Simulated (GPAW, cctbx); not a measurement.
# By hand: from a DFT structure factor to an extinction distance in TaSi2

TaSi2, P6_222 (no. 180), a = 4.8054 Å, b = 4.8054 Å, c = 6.6127 Å, α = 90.00°, β = 90.00°, γ = 120.00°.

| atom | mult. | x | y | z |
| --- | --- | --- | --- | --- |
| Ta1 | 3 | 1/2 | 0 | 0 |
| Si1 | 6 | 0.1593 | 0.3186 | 0 |

The start was typed in with rough parameters and relaxed.

A DFT run (GPAW, PBE, 450 eV, 6×6×4 k-points (along the axes of the calculation cell), Fermi–Dirac width 0.1 eV) gives the static X-ray structure factor of 200 as 149.052 e for the conventional cell; superposed free atoms give 149.516 e. **Problem.** Find the Fourier component V of the crystal potential and the two-beam extinction distance at 300 kV in both cases.

## Step 1: Geometry

The cell volume is Ω = 132.24 Å³ and d(200) = 2.0808 Å, so g = 1/d = 0.4806 Å⁻¹.

## Step 2: The nuclei

Electrons feel nuclei as well as electrons, so the nuclear charges are summed with the same phases.

Phase sums Σ exp(2πi h·x), turned so that the total is real and positive: Ta +3.000, Si -2.973. Then F_Z = 73 × (+3.000) + 14 × (-2.973) = 177.38 e. The electron term has the same sign for this reflection.

## Step 3: Mott–Bethe

Poisson's equation, term by term, gives V = (e/4πε₀)(F_Z − F)/(πΩg²), with e/4πε₀ = 14.3996 V Å.

The prefactor is 14.3996 × 2.0808²/(π × 132.24) = 0.15007 V per electron. Free atoms: (177.38 − 149.516) × 0.15007 = 4.181 V. Crystal: (177.38 − 149.052) × 0.15007 = 4.251 V. F changes by -0.31 % and V by +1.7 %: the same 0.46 e is measured against F_Z − F = 27.9 e in place of F = 149.5 e.

## Step 4: Extinction distance

In the two-beam case ξ = 1/(λU) with U = 2γm₀eV/h², that is ξ = 150.41 V Å²/(γλV).

At 300 kV, λ = 0.01969 Å and γ = 1.5871. Free atoms: ξ = 1151 Å. Crystal: ξ = 1132 Å. The thickness fringes go as sin²(πt/ξ), so the two patterns slip by a quarter of a period when t|1/ξ₁ − 1/ξ₀| = 1/4, at t ≈ 1728 nm, thicker than usual samples. Thermal motion, absorption and many-beam coupling, left out here, change a real pattern.

## Step 5: Answer

V(200) is 4.25 V against 4.18 V, and ξ is 1132 against 1151 Å. Limits: static atoms, two beams.

Wall times of the underlying runs (TaSi2), on shared hosts:

| program | run | level | atoms | k-mesh | cutoff | hardware | wall time |
| --- | --- | --- | --- | --- | --- | --- | --- |
| GPAW | relaxation | PBE | 9 | 6×6×4 | 570 eV | 4 MPI ranks of Arm Neoverse V2 | 1.9 min |
| GPAW | SCF and density | PBE | 9 | 6×6×4 | 450 eV | 4 MPI ranks of Arm Neoverse V2 | 29 s |
| cctbx | structure factors | – | – | – | – | 1 thread of Arm Neoverse V2 | 0.25 s |

Each time is that of one step. Some steps read the files of earlier runs, which need not all be listed here.
